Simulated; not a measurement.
Computed results, one entry a study.

## SnPt (model cell, started as CsCl type): phonons and vibrational spectra

It takes space group Pm-3m (No. 221, cubic). Conventional cell: a = 3.381 Å, b = 3.381 Å, c = 3.381 Å, α = 90.00°, β = 90.00°, γ = 90.00°. Pt has 8 Sn at 2.93 Å nearest. Nearest to Sn lie 8 Pt at 2.93 Å. Farther neighbours are not listed.

```yaml
method: DFT PBE, scalar-relativistic, plane waves, PAW
program: unnamed code
settings_of_one_run: cutoff 420 eV, 12×12×12 k-mesh, 4×4×4 q-mesh, Methfessel-Paxton occupations, smearing width 0.15 eV
cost: 3 runs, 7.5 min in all on 4 threads of Intel Xeon Platinum 8259CL at 2.50GHz (Skylake/Cascade Lake), shared host (the runs of this entry)
notes: The structure was built from a prototype and need not be the compound’s stable phase. The program’s warnings: vibrations at or below zero. With no gap, or one that is small against the smearing, the frequencies hang on the k mesh and the smearing, most of all near Kohn anomalies. Spin-orbit coupling is left out, which can matter for the heavy elements here. The starting cell was built on a prototype and not taken from a measurement, so the phase need not exist. These are harmonic frequencies at zero temperature: anharmonic shifts, linewidths and thermal expansion are left out.
space_group_after_relaxation_within_0p01_a: Pm-3m
volume_per_atom: 19.3 Å³
electronic_character: no gap on this mesh
highest_optical_mode_at_the_zone_centre_no_lo_to_term: 72.8 cm⁻¹
lowest_optical_zone_centre_mode: 72.8 cm⁻¹
lowest_mode_on_the_q_mesh_acoustic_modes_at_gamma_apart: -45.0 cm⁻¹
highest_frequency_on_the_path_or_at_a_solved_wavevector: 156 cm⁻¹
imaginary_modes_on_the_4x4x4_q_mesh: yes
```

Modes are clearly imaginary (beyond 10i cm⁻¹) at 3 of the 10 irreducible wavevectors, most at q = (0, -0.5, -0.5) (45.0i cm⁻¹), so this structure is not a minimum of the energy. The optical modes at Γ form one degenerate level at 73 cm⁻¹.

[Logs are printed without paths, hosts, clocks, repeated set-up lines and the standing remarks that a program may print on its own settings, such as how far it seeks lower states.]

[Hosts, paths, dates, database ids (printed as entryN), source tags and the programs' standing remarks are cut or masked in the printed files.]
